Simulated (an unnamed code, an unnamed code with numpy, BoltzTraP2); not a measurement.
# LiTlCl2 (invented, CuAu-ordered zincblende type): Seebeck coefficient, 600 K against p-type doping, fitted and tested on a withheld row

System: LiTlCl2 (invented, CuAu-ordered zincblende type), 1 Li, 1 Tl and 2 Cl in the cell, space group P-4m2. Cell as run: a = 4.147, b = 4.147, c = 6.799 Å, angles 90.0, 90.0, 90.0°, 4 atoms. From the study “Band extrema and thermoelectric coefficients of LiTlCl2 (invented, CuAu-ordered zincblende type)”.

Method: DFT PBEsol, scalar-relativistic, plane waves, PAW (unnamed code). Settings shared by all rows: cutoff 420 eV. At 300 K and 1e18 cm⁻³ the holes give a Lorenz number of 2.53e-8 V²/K², against 1.86e-8 for one parabolic band: non-parabolic or further bands raise it, and so does an edge that the interpolation resolves poorly, so the value is rough. Semilocal functionals usually give gaps that are too small, and light masses that are too light along with them. Spin–orbit coupling is left out, which can shift and split bands of the heavier elements. The structure was built on a prototype and is not known to exist; its stability against other structures was not tested.

Boltzmann transport in rigid bands with a constant relaxation time, without phonon drag. Mean of the diagonal.

Results; the value marked ? is withheld:

| p-type doping (cm⁻³) | Seebeck coefficient, 600 K (μV/K) |
| --- | --- |
| 1.000e17 | 903.4 |
| 1.000e18 | 705.1 |
| 3.000e18 | ? |
| 1.000e19 | 507.5 |
| 3.000e19 | 414.8 |
| 1.000e20 | 317.1 |
| 3.000e20 | 235.4 |
| 1.000e21 | 157.6 |

Choose a law, fit it, and give the withheld Seebeck coefficient, 600 K (p-type doping = 3.000e18 cm⁻³).

**Law.** For a non-degenerate semiconductor the Seebeck coefficient moves by (k/e) ln 10 = 198 μV/K for each decade of carriers, a straight line in log10 n. Only rows with |S| over 200 μV/K (a picked bound, near the onset of degeneracy) and past any maximum of |S| are used. In symbols, S = c0 + c1 log10 n, with Seebeck coefficient, 600 K in μV/K.

**Fit.** Least squares on 6 rows: the means are 18.9923 for log10 n and 513.883 for the value; the sums about the means are Sxx = 8.40871 and Sxy = -1625.62. So c1 = Sxy/Sxx = -193.325 and c0 = 513.883 − c1 × 18.9923 = 4185.58.

| p-type doping (cm⁻³) | log10 n | computed | fit | computed − fit |
| --- | --- | --- | --- | --- |
| 1.000e17 | 17 | 903.4 | 899.06 | 4.34 |
| 1.000e18 | 18 | 705.1 | 705.73 | -0.63 |
| 1.000e19 | 19 | 507.5 | 512.41 | -4.91 |
| 3.000e19 | 19.477 | 414.8 | 420.19 | -5.39 |
| 1.000e20 | 20 | 317.1 | 319.08 | -1.98 |
| 3.000e20 | 20.477 | 235.4 | 226.86 | 8.54 |

The slope is -193 μV/K a decade, 97 % of the non-degenerate 198.

**Prediction.** At p-type doping = 3.000e18 cm⁻³, log10 n = 18.477, so the law predicts 613.51 μV/K. The computed value is 610.6 μV/K, 2.91 below the prediction (0.5 % of it). The row lies between fitted rows, so this is an interpolation. The miss is smaller than the rms residual of the fit, 4.99.

Wall times in the study that this comes from, which may hold more runs than are used here (unnamed code, PBEsol, LiTlCl2, 4 atoms, cutoff 420 eV), all on 2 threads of Intel Xeon 6975P-C (Granite Rapids), shared host:

| run | k-mesh | dense mesh | runs | wall time |
| --- | --- | --- | --- | --- |
| SCF | 4×4×4 | – | 1 | 1.3 s |
| cell relaxation | 4×4×4 | – | 1 | 9.1 s |
| cell relaxation | 6×6×4 | – | 2 | 6.8 to 10 s each |
| SCF, dense-mesh levels and bands, from a saved state | 6×6×4 | 14×14×10 | 1 | 12 s |
| SCF and states at listed k-points, from a saved state | 6×6×4 | – | 1 | 10 s |

[Hosts, paths, dates, database ids (printed as entryN), source tags and the programs' standing remarks are cut or masked in the printed files.]
